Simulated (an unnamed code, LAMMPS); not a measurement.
**Which site? a vacancy of Si in amorphous Si (128 atoms)**

Aim: make a vacancy of Si at several sites of amorphous Si (128 atoms), relax each, and compare their energies.

Calculated with the unnamed code; Kohn-Sham DFT, PBE, PAW (set soft_2), plane waves.

## Step 1: The starting structure

The cell holds 128 atoms: 128 Si. Its edges and angles: a = 13.705 Å, b = 13.705 Å, c = 13.705 Å, α = 90.0°, β = 90.0°, γ = 90.0°. 128 atoms (128 Si) placed at random at 2.32 g/cm³, melted at 2500 K for 10 ps at fixed volume with the EDIP (Justo, Bazant, Kaxiras, Bulatov and Yip, Phys. Rev. B 58, 2539 (1998)). Quenched from 2500 K to 500 K at 50 K/ps and fixed volume, held 5 ps.

Limits known from the start: The quench rate of 50 K/ps is orders of magnitude faster than experiment, which tends to freeze in extra defects. The network of bonds at the start is that of the classical potential that made the cell, and needn't be the one that DFT or experiment would give. Only the Γ point is sampled, in a cell whose shortest periodic width is 14 Å.

## Step 2: Single point at the start

The forces at the start show how far the geometry lies from a minimum of this functional.

Contents of input.yaml:

```yaml
crystal:
  lattice:
    - [13.705, 0.0, 0.0]
    - [0.0, 13.705, 0.0]
    - [0.0, 0.0, 13.705]
  atoms:
    - { symbol: Si, position: [0.99111, 0.25945, 0.98303] }
    - { symbol: Si, position: [0.68645, 0.27366, 0.94963] }
    - { symbol: Si, position: [0.09915, 0.13384, 0.03373] }
    - { symbol: Si, position: [0.50904, 0.78479, 0.3947] }
    - { symbol: Si, position: [0.0923, 0.30083, 0.83698] }
    - { symbol: Si, position: [0.5831, 0.39763, 0.38011] }
    - { symbol: Si, position: [0.12877, 0.12553, 0.59258] }
    - { symbol: Si, position: [0.11237, 0.54343, 0.80325] }
    - { symbol: Si, position: [0.28262, 0.60645, 0.99455] }
    - { symbol: Si, position: [0.99262, 0.34032, 0.49027] }
    - { symbol: Si, position: [0.4673, 0.80827, 0.73996] }
    - { symbol: Si, position: [0.43189, 0.32032, 0.84213] }
    - { symbol: Si, position: [0.35366, 0.10765, 0.95885] }
    - { symbol: Si, position: [0.28088, 0.07556, 0.35171] }
    - { symbol: Si, position: [0.97775, 0.43126, 0.0547] }
    - { symbol: Si, position: [0.25861, 0.36223, 0.56588] }
    - { symbol: Si, position: [0.08165, 0.59097, 0.63295] }
    - { symbol: Si, position: [0.76056, 0.11397, 0.98663] }
    - { symbol: Si, position: [0.92128, 0.05596, 0.17693] }
    - { symbol: Si, position: [0.70532, 0.26542, 0.59188] }
    - { symbol: Si, position: [0.48192, 0.77443, 0.57217] }
    - { symbol: Si, position: [0.3056, 0.58402, 0.68556] }
    - { symbol: Si, position: [0.89313, 0.45619, 0.8932] }
    - { symbol: Si, position: [0.2636, 0.93279, 0.45694] }
    - { symbol: Si, position: [0.1948, 0.72205, 0.65964] }
    - { symbol: Si, position: [0.40696, 0.20119, 0.72878] }
    - { symbol: Si, position: [0.14255, 0.26535, 0.49297] }
    - { symbol: Si, position: [0.7163, 0.44332, 0.91868] }
    - { symbol: Si, position: [0.83007, 0.26741, 0.46235] }
    - { symbol: Si, position: [0.55161, 0.92101, 0.86139] }
    - { symbol: Si, position: [0.65768, 0.56541, 0.35445] }
    - { symbol: Si, position: [0.82882, 0.53787, 0.58378] }
    [... 90 atom lines left out ...]
    - { symbol: Si, position: [0.94658, 0.88392, 0.16377] }
    - { symbol: Si, position: [0.50544, 0.05185, 0.48719] }
    - { symbol: Si, position: [0.98705, 0.59063, 0.10333] }
    - { symbol: Si, position: [0.87338, 0.79988, 0.41139] }
    - { symbol: Si, position: [0.57209, 0.41435, 0.81205] }
    - { symbol: Si, position: [0.64181, 0.96569, 0.25303] }
kpoints:
  mp_grid: { grid: [1, 1, 1] }
hamiltonian:
  xc: pbe
scf:
  occupations: { method: fermi_dirac, width: 0.05 }
output:
  forces: true
```

On the command line:

```bash
$ dft run input.yaml --threads 4 --pin off --max-ram 12288MiB --backend cpu --events-out ev --progress --plain --runs-dir out
```

Numbers of over 12 decimals in the logs are rounded to 6 here.

Output:

```text
Engine: dft, x86_64-unknown-linux-gnu
Pseudopotentials: kind: paw
Pseudopotential: Si, paw, valence charge 4, recommended cutoff 420 eV (normal), Si.paw
[... 5 lines on functional and potentials left out ...]
Crystal: 128 atoms, lattice volume = 2574.169 Å³
Basis set: ecut = 420 eV, 50301 PW (Γ), exchange–correlation on 192×192×192 points (8 copies of the dense FFT grid, shifted against one another)
Bands: 384, of which v1, the nominal top of the filled ones, is band 256 counted from 1 (255 counted from 0)
Symmetry: 1 space group operations
Space group: P1 (ITA 1), of the structure as read, at distance tolerance 1.4e-4 Å
k-points: 1
[... 3 lines on functional and potentials left out ...]
Initial density: superposition of atomic densities (neutral atoms: chi_scale 0, normalization atom), corrected by the library's trained network
Initial wavefunctions: pseudopotential atomic-orbital guess
Functional: x = pbe(κ = 0.804, μ = 0.219515), c = pbe(β = 0.066725)
SCF iter   1: F=—  HF=-81333.785602 eV  |F-HF|=—  |Δ(HF+E_count)|=         —  Δρ=3.65e-3  dr2=1.09e0  ethr=1.77e-3  ⟨swp⟩=6.0  Hψ=1789  notcnv=0  defer=57
preconditioner: auto → Kerker (q_TF=auto, 2.084 Å⁻¹)  [metal: Δε(μ)=0.060 eV  Ē_g=7.433 eV  σ=0.050 eV  W_gap=0.29  n_scr=388 (ndim 8)  ℏωp=16.6 eV  f_vac=0.002  D(μ)=38.54/eV (n_scr^D=178)]
SCF iter   2: F=—  HF=-81333.693969 eV  |F-HF|=—  |Δ(HF+E_count)|=   9.16e-2  Δρ=2.07e-3  dr2=3.21e-1  ethr=2.13e-4  ⟨swp⟩=1.0  Hψ=442  notcnv=0  defer=75
SCF iter   3: F=—  HF=-81333.658448 eV  |F-HF|=—  |Δ(HF+E_count)|=   3.55e-2  Δρ=3.59e-4  dr2=9.44e-3  ethr=6.28e-5  ⟨swp⟩=3.0  Hψ=536  notcnv=0  defer=75
SCF iter   4: F=—  HF=-81333.659001 eV  |F-HF|=—  |Δ(HF+E_count)|=   5.53e-4  Δρ=1.21e-4  dr2=2.09e-3  ethr=1.84e-6  ⟨swp⟩=3.0  Hψ=569  notcnv=0  defer=75
SCF iter   5: F=—  HF=-81333.659231 eV  |F-HF|=—  |Δ(HF+E_count)|=   2.30e-4  Δρ=4.72e-5  dr2=2.72e-4  ethr=4.09e-7  ⟨swp⟩=3.0  Hψ=488  notcnv=0  defer=75
SCF iter   6: F=—  HF=-81333.659305 eV  |F-HF|=—  |Δ(HF+E_count)|=   7.41e-5  Δρ=1.78e-5  dr2=3.75e-5  ethr=5.32e-8  ⟨swp⟩=2.0  Hψ=395  notcnv=0  defer=75
SCF iter   7: F=—  HF=-81333.658579 eV  |F-HF|=—  |Δ(HF+E_count)|=   7.26e-4  Δρ=7.68e-6  dr2=6.26e-6  ethr=7.33e-9  ⟨swp⟩=3.0  Hψ=746  notcnv=0  defer=87
SCF iter   8: F=—  HF=-81333.658581 eV  |F-HF|=—  |Δ(HF+E_count)|=   2.59e-6  Δρ=2.86e-6  dr2=1.09e-6  ethr=1.22e-9  ⟨swp⟩=2.0  Hψ=435  notcnv=0  defer=87
SCF iter   9: F=—  HF=-81333.658582 eV  |F-HF|=—  |Δ(HF+E_count)|=   4.00e-7  Δρ=1.20e-6  dr2=1.87e-7  ethr=2.13e-10  ⟨swp⟩=2.0  Hψ=435  notcnv=0  defer=87
SCF iter  10: F=-81333.658582 eV  HF=-81333.658582 eV  |F-HF|=9.28e-9  |Δ(HF+E_count)|=   5.62e-8  Δρ=4.56e-7  dr2=3.23e-8  ethr=1.95e-11  ⟨swp⟩=4.0  Hψ=1090  notcnv=0
SCF 1 converged in 10 iterations: F = -81333.658582 eV  dr2 = 3.23e-8
  greatest PAW one-centre occupation: 0.683 electrons in one spin orbital (limit 2), on the Si atom at site 24 (counted from 0), in its partial waves of l = 0
SCF converged after 10 iterations
Free energy (F): -81333.658582 eV
Harris-Foulkes:  -81333.658582 eV  (|F-HF|=9.28e-9)
Internal energy: -81333.310660 eV  (E = F + TS)
E sigma→0 (E₀):  -81333.484621 eV
Entropy (-TS):   -0.347922 eV (-2.718 meV/atom)
Fermi energy:    6.370656 eV
--- Per-component energies (eV) ---
  E_band       = 605.524016
  E_kinetic    = 5105.527516
  E_local      = -4406.188871  (includes V_loc(G=0)·N_el)
  E_nonlocal   = 3302.257605
  E_hartree    = 1425.272260
  E_xc         = -7045.657437
  E_vxc        = -5957.171715  (∫ρ·V_xc dr)
  E_paw        = -65606.303848  (= ΣΔE_a)
  E_vpaw       = -289.443961  (= ΣTr[D̂ρ^β])
  E_aug_tail   = 0.000836  (compensation charges beyond the density's cutoff)
  E_ewald      = -14108.218722
  E_smearing   = -0.347922  (= −TS)
  E_closure    = -0.000000  (closes the sum)
  Σ components = -81333.658582   (vs F -81333.658582, Δ=0.00e0)
--- Forces (eV/Å), atoms counted from 1 ---
  atom   1  Si    -0.32087306    -0.37739688    -0.15462824
  atom   2  Si    -0.68685918     0.49035535     0.39044203
  atom   3  Si     0.05208179    -0.21781362     1.13356612
  atom   4  Si    -0.58431034     0.55457692     1.49312653
  atom   5  Si     0.76815174    -0.75343972    -0.70310313
  atom   6  Si     0.38718070     0.42387762    -0.12276743
  atom   7  Si    -0.75401103    -0.55423679    -0.03873399
  atom   8  Si     0.05218756     0.19547389     0.20002778
  atom   9  Si     0.83711592     0.60857097     0.17120449
  atom  10  Si    -1.28059966     0.29983480     0.41765758
  atom  11  Si    -0.06905917     0.05284636     1.28435757
  atom  12  Si    -0.50495352     0.75701285    -0.18619153
  atom  13  Si     0.32214258    -0.40805875    -1.35405853
  atom  14  Si     0.37189655     0.09535750     0.90909156
[...]
atom 127  Si     0.02575344    -0.28491143    -0.20757264
  atom 128  Si    -0.02973103     1.17538438    -0.75773806
  max |Σ_I F_I| component: 3.14e-5 eV/Å
```

Wall time 60 s (4 threads of Intel Xeon at 2.80GHz (Skylake/Cascade Lake), shared host); peak memory 2.9 GiB.

The r.m.s. force at the start is 0.59 eV/Å.

## Step 3: Relaxation

The atoms are relaxed in the fixed cell, aiming at the force tolerance of the input.

Contents of input.yaml:

```yaml
crystal:
  lattice:
    - [13.705, 0.0, 0.0]
    - [0.0, 13.705, 0.0]
    - [0.0, 0.0, 13.705]
  atoms:
    [... the 128 atom lines of step 2 ...]
kpoints:
  mp_grid: { grid: [1, 1, 1] }
hamiltonian:
  xc: pbe
scf:
  occupations: { method: fermi_dirac, width: 0.05 }
output:
  forces: true
relax:
  f_tol: 0.05
  max_steps: 120
```

Output:

```text
[...]
Crystal: 128 atoms, lattice volume = 2574.169 Å³
Basis set: ecut = 420 eV, 50301 PW (Γ), exchange–correlation on 192×192×192 points (8 copies of the dense FFT grid, shifted against one another)
Bands: 384, of which v1, the nominal top of the filled ones, is band 256 counted from 1 (255 counted from 0)
Symmetry: 1 space group operations
[...]
k-points: 1
[...]
SCF iter   1: F=—  HF=-81333.785603 eV  |F-HF|=—  |Δ(HF+E_count)|=         —  Δρ=3.65e-3  dr2=1.09e0  ethr=1.77e-3  ⟨swp⟩=6.0  Hψ=1789  notcnv=0  defer=57
[...]
SCF iter   5: F=—  HF=-81333.658490 eV  |F-HF|=—  |Δ(HF+E_count)|=   2.32e-4  Δρ=4.72e-5  dr2=2.75e-4  ethr=4.09e-7  ⟨swp⟩=2.0  Hψ=544  notcnv=0  defer=87
SCF iter   6: F=-81333.658563 eV  HF=-81333.658565 eV  |F-HF|=1.20e-6  |Δ(HF+E_count)|=   7.46e-5  Δρ=1.79e-5  dr2=3.59e-5  ethr=1.22e-8  ⟨swp⟩=2.0  Hψ=1189  notcnv=0
SCF 1 converged in 6 iterations: F = -81333.658563 eV  dr2 = 3.59e-5
[...]
relax step   1: F+E_penalty+E_count = -81333.65856330 eV  Δ(F+E_penalty+E_count) = +0.000e0 eV  max|allowed force component| = 1.555e0 eV/Å  Δτ_max = 0.0000 Å  (6 SCF iters, dr2 threshold 6.25e-5 eV, accepted)
[...]
relax step   2: F+E_penalty+E_count = -81339.95091427 eV  Δ(F+E_penalty+E_count) = -6.292e0 eV  max|allowed force component| = 8.065e-1 eV/Å  Δτ_max = 0.1948 Å  (6 SCF iters, dr2 threshold 1.00e-4 eV, accepted)
[...]
relax step   3: F+E_penalty+E_count = -81342.13536532 eV  Δ(F+E_penalty+E_count) = -2.184e0 eV  max|allowed force component| = 3.784e-1 eV/Å  Δτ_max = 0.1949 Å  (6 SCF iters, dr2 threshold 4.06e-5 eV, accepted)
relax step   4: F+E_penalty+E_count = -81342.97096916 eV  Δ(F+E_penalty+E_count) = -8.356e-1 eV  max|allowed force component| = 2.697e-1 eV/Å  Δτ_max = 0.1933 Å  (6 SCF iters, dr2 threshold 3.15e-5 eV, accepted)
relax step   5: F+E_penalty+E_count = -81343.27839822 eV  Δ(F+E_penalty+E_count) = -3.074e-1 eV  max|allowed force component| = 2.159e-1 eV/Å  Δτ_max = 0.1800 Å  (6 SCF iters, dr2 threshold 1.60e-5 eV, accepted)
relax step   6: F+E_penalty+E_count = -81343.48978529 eV  Δ(F+E_penalty+E_count) = -2.114e-1 eV  max|allowed force component| = 2.511e-1 eV/Å  Δτ_max = 0.1402 Å  (6 SCF iters, dr2 threshold 2.37e-5 eV, accepted)
relax step   7: F+E_penalty+E_count = -81343.65963644 eV  Δ(F+E_penalty+E_count) = -1.699e-1 eV  max|allowed force component| = 2.920e-1 eV/Å  Δτ_max = 0.1936 Å  (6 SCF iters, dr2 threshold 4.04e-5 eV, accepted)
relax step   8: F+E_penalty+E_count = -81343.77736329 eV  Δ(F+E_penalty+E_count) = -1.177e-1 eV  max|allowed force component| = 1.701e-1 eV/Å  Δτ_max = 0.0870 Å  (6 SCF iters, dr2 threshold 8.52e-5 eV, accepted)
relax step   9: F+E_penalty+E_count = -81343.85170553 eV  Δ(F+E_penalty+E_count) = -7.434e-2 eV  max|allowed force component| = 1.120e-1 eV/Å  Δτ_max = 0.0860 Å  (6 SCF iters, dr2 threshold 9.82e-6 eV, accepted)
relax step  10: F+E_penalty+E_count = -81343.89634712 eV  Δ(F+E_penalty+E_count) = -4.464e-2 eV  max|allowed force component| = 1.211e-1 eV/Å  Δτ_max = 0.0845 Å  (6 SCF iters, dr2 threshold 4.26e-6 eV, accepted)
relax step  11: F+E_penalty+E_count = -81343.93258675 eV  Δ(F+E_penalty+E_count) = -3.624e-2 eV  max|allowed force component| = 1.013e-1 eV/Å  Δτ_max = 0.0952 Å  (6 SCF iters, dr2 threshold 6.36e-6 eV, accepted)
relax step  12: F+E_penalty+E_count = -81343.96526554 eV  Δ(F+E_penalty+E_count) = -3.268e-2 eV  max|allowed force component| = 7.016e-2 eV/Å  Δτ_max = 0.0977 Å  (6 SCF iters, dr2 threshold 7.18e-6 eV, accepted)
relax step  13: F+E_penalty+E_count = -81343.99391404 eV  Δ(F+E_penalty+E_count) = -2.865e-2 eV  max|allowed force component| = 7.509e-2 eV/Å  Δτ_max = 0.0724 Å  (7 SCF iters, accepted)
relax step  14: F+E_penalty+E_count = -81344.01423150 eV  Δ(F+E_penalty+E_count) = -2.032e-2 eV  max|allowed force component| = 6.721e-2 eV/Å  Δτ_max = 0.0624 Å  (6 SCF iters, dr2 threshold 2.71e-6 eV, accepted)
relax step  15: F+E_penalty+E_count = -81344.02827900 eV  Δ(F+E_penalty+E_count) = -1.405e-2 eV  max|allowed force component| = 4.111e-2 eV/Å  Δτ_max = 0.0632 Å  (6 SCF iters, dr2 threshold 3.62e-6 eV, accepted)
relax step  16: F+E_penalty+E_count = -81344.02827912 eV  Δ(F+E_penalty+E_count) = -1.153e-7 eV  max|allowed force component| = 4.111e-2 eV/Å  Δτ_max = 0.0000 Å  (6 SCF iters, accepted)
[...]
relax step  17: F+E_penalty+E_count = -81344.03711548 eV  Δ(F+E_penalty+E_count) = -8.836e-3 eV  max|allowed force component| = 3.682e-2 eV/Å  Δτ_max = 0.0627 Å  (7 SCF iters, accepted)
SCF converged after 7 iterations
Free energy (F): -81344.037115 eV
[...]
Internal energy: -81343.963244 eV  (E = F + TS)
E sigma→0 (E₀):  -81344.000180 eV
Entropy (-TS):   -0.073872 eV (-0.577 meV/atom)
Fermi energy:    6.428493 eV
[...]
Σ components = -81344.037115   (vs F -81344.037115, Δ=0.00e0)
--- Forces (eV/Å), atoms counted from 1 ---
  atom   1  Si    -0.00334014    -0.01036968     0.00699259
  atom   2  Si     0.01324740    -0.01887968     0.00128721
  atom   3  Si     0.00087417    -0.01216884     0.00466170
  atom   4  Si     0.00595587    -0.00363014     0.00097784
[...]
atom 128  Si    -0.00112714     0.00181943     0.00365046
  max |Σ_I F_I| component: 1.52e-5 eV/Å
--- Relaxed structure (17 steps of the walk, 17 accepted, 0 SCFs on fresh bases) ---
  F+E_penalty+E_count = -81344.03711548 eV   max|allowed force component| = 3.682e-2 eV/Å
  atoms:
    - { symbol: Si, position: [0.973127, 0.244193, 1.008783] }
    - { symbol: Si, position: [0.693952, 0.301057, 0.956023] }
    - { symbol: Si, position: [0.076983, 0.121437, 0.078437] }
    - { symbol: Si, position: [0.474315, 0.784144, 0.387279] }
[...]
- { symbol: Si, position: [0.632001, 0.969096, 0.237023] }
```

Run time: 8.4 min. Hardware: 4 threads; peak memory 2.9 GiB.

The relaxation converged after 17 steps, 10.4 eV below its start, with a largest force component of 0.037 eV/Å.

## Step 4: Single point at the relaxed geometry

The electronic structure is read at the final geometry, in a run of its own.

Contents of input.yaml:

```yaml
crystal:
  lattice:
    - [13.705, 0.0, 0.0]
    - [0.0, 13.705, 0.0]
    - [0.0, 0.0, 13.705]
  atoms:
    - { symbol: Si, position: [0.97313, 0.24419, 0.00878] }
    - { symbol: Si, position: [0.69395, 0.30106, 0.95602] }
    - { symbol: Si, position: [0.07698, 0.12144, 0.07844] }
    - { symbol: Si, position: [0.47431, 0.78414, 0.38728] }
    - { symbol: Si, position: [0.10663, 0.2981, 0.80702] }
    - { symbol: Si, position: [0.58678, 0.40295, 0.37988] }
    [... 116 atom lines left out ...]
    - { symbol: Si, position: [0.93197, 0.89872, 0.17893] }
    - { symbol: Si, position: [0.51211, 0.05478, 0.48639] }
    - { symbol: Si, position: [0.99181, 0.58634, 0.10132] }
    - { symbol: Si, position: [0.86473, 0.80631, 0.4056] }
    - { symbol: Si, position: [0.59409, 0.40153, 0.83998] }
    - { symbol: Si, position: [0.632, 0.9691, 0.23702] }
kpoints:
  mp_grid: { grid: [1, 1, 1] }
hamiltonian:
  xc: pbe
scf:
  occupations: { method: fermi_dirac, width: 0.05 }
output:
  forces: true
  stress: true
  populations: intrinsic
  dos:
    method: { smearing: { sigma: 0.1 } }
    de: 0.1
    projected: { site_lists: { Si: [Si] } }
  eigenvalues: true
  write_density: true
  write_potential: true
  volumetric_format: npy
  elf: true
```

Output:

```text
[...]
Crystal: 128 atoms, lattice volume = 2574.169 Å³
Basis set: ecut = 420 eV, 50301 PW (Γ), exchange–correlation on 192×192×192 points (8 copies of the dense FFT grid, shifted against one another)
Bands: 384, of which v1, the nominal top of the filled ones, is band 256 counted from 1 (255 counted from 0)
Symmetry: 1 space group operations
[...]
k-points: 1
[...]
SCF iter   1: F=—  HF=-81344.188025 eV  |F-HF|=—  |Δ(HF+E_count)|=         —  Δρ=3.67e-3  dr2=1.26e0  ethr=1.77e-3  ⟨swp⟩=6.0  Hψ=1768  notcnv=0  defer=59
[...]
SCF iter   9: F=-81344.037128 eV  HF=-81344.037128 eV  |F-HF|=2.26e-8  |Δ(HF+E_count)|=   3.63e-7  Δρ=6.43e-7  dr2=3.25e-8  ethr=1.95e-11  ⟨swp⟩=23.0  Hψ=3651  notcnv=0
SCF 1 converged in 9 iterations: F = -81344.037128 eV  dr2 = 3.25e-8
[...]
SCF converged after 9 iterations
Free energy (F): -81344.037128 eV
[...]
Internal energy: -81343.963256 eV  (E = F + TS)
E sigma→0 (E₀):  -81344.000192 eV
Entropy (-TS):   -0.073871 eV (-0.577 meV/atom)
Fermi energy:    6.428481 eV
[...]
--- Forces (eV/Å), atoms counted from 1 ---
  atom   1  Si    -0.00366377    -0.00973233     0.00698787
  atom   2  Si     0.01350267    -0.01923248     0.00145566
  atom   3  Si     0.00188640    -0.01282960     0.00427177
  atom   4  Si     0.00640152    -0.00287086     0.00080466
  atom   5  Si    -0.00431981     0.00144134    -0.00989639
  atom   6  Si     0.00249840     0.00688824     0.00608253
  atom   7  Si     0.00090419    -0.00050155     0.02103438
  atom   8  Si     0.00077379     0.00078442     0.00344923
  atom   9  Si    -0.01629482    -0.01517110     0.01953334
  atom  10  Si     0.00246105     0.00625756    -0.00044184
  atom  11  Si    -0.00038265    -0.01999411     0.00083430
  atom  12  Si     0.00796592    -0.00917619    -0.01217548
  atom  13  Si     0.00175883     0.01293216     0.00222860
  atom  14  Si    -0.00192580     0.00696061    -0.01236768
[...]
atom 127  Si     0.01011426     0.02291754     0.01117114
  atom 128  Si    -0.00075533     0.00082960     0.00452276
  max |Σ_I F_I| component: 2.06e-5 eV/Å
--- Stress (GPa, compression-positive) ---
        0.938100      -0.823371      -0.323160
       -0.823371      -0.031798      -0.633450
       -0.323160      -0.633450       2.285908
  P = ⅓ Tr σ = 1.0641 GPa (10.641 kbar)
--- Band table (eV) ---
[...]
--- intrinsic populations: 128 sites ---
  site symbol       q [e]
     0     Si      4.0604
     1     Si      4.1325
     2     Si      4.0014
[...]
127     Si      3.9916
  spilling = 0.000000 (of n_electrons = 512.000000)
```

It took 56 s on 4 threads; peak memory 2.9 GiB.

Read from the output:

- free energy: -81344.0371 eV
- free energy per atom: -635.5003 eV/atom
- SCF cycles: 9
- pressure: 1.064 GPa
- r.m.s. force component: 0.009 eV/Å
- longest force: 0.04555 eV/Å
- Fermi energy: 6.428 eV
- spacing of highest filled and lowest empty level: 0.2796 eV
- levels partly filled by over 2 per cent: 2

(Continued in part 2 of 2.)

[Logs are printed without paths, hosts, clocks, repeated set-up lines and the standing remarks that a program may print on its own settings, such as how far it seeks lower states.]

[Hosts, paths, dates, database ids (printed as entryN), source tags and the programs' standing remarks are cut or masked in the printed files.]
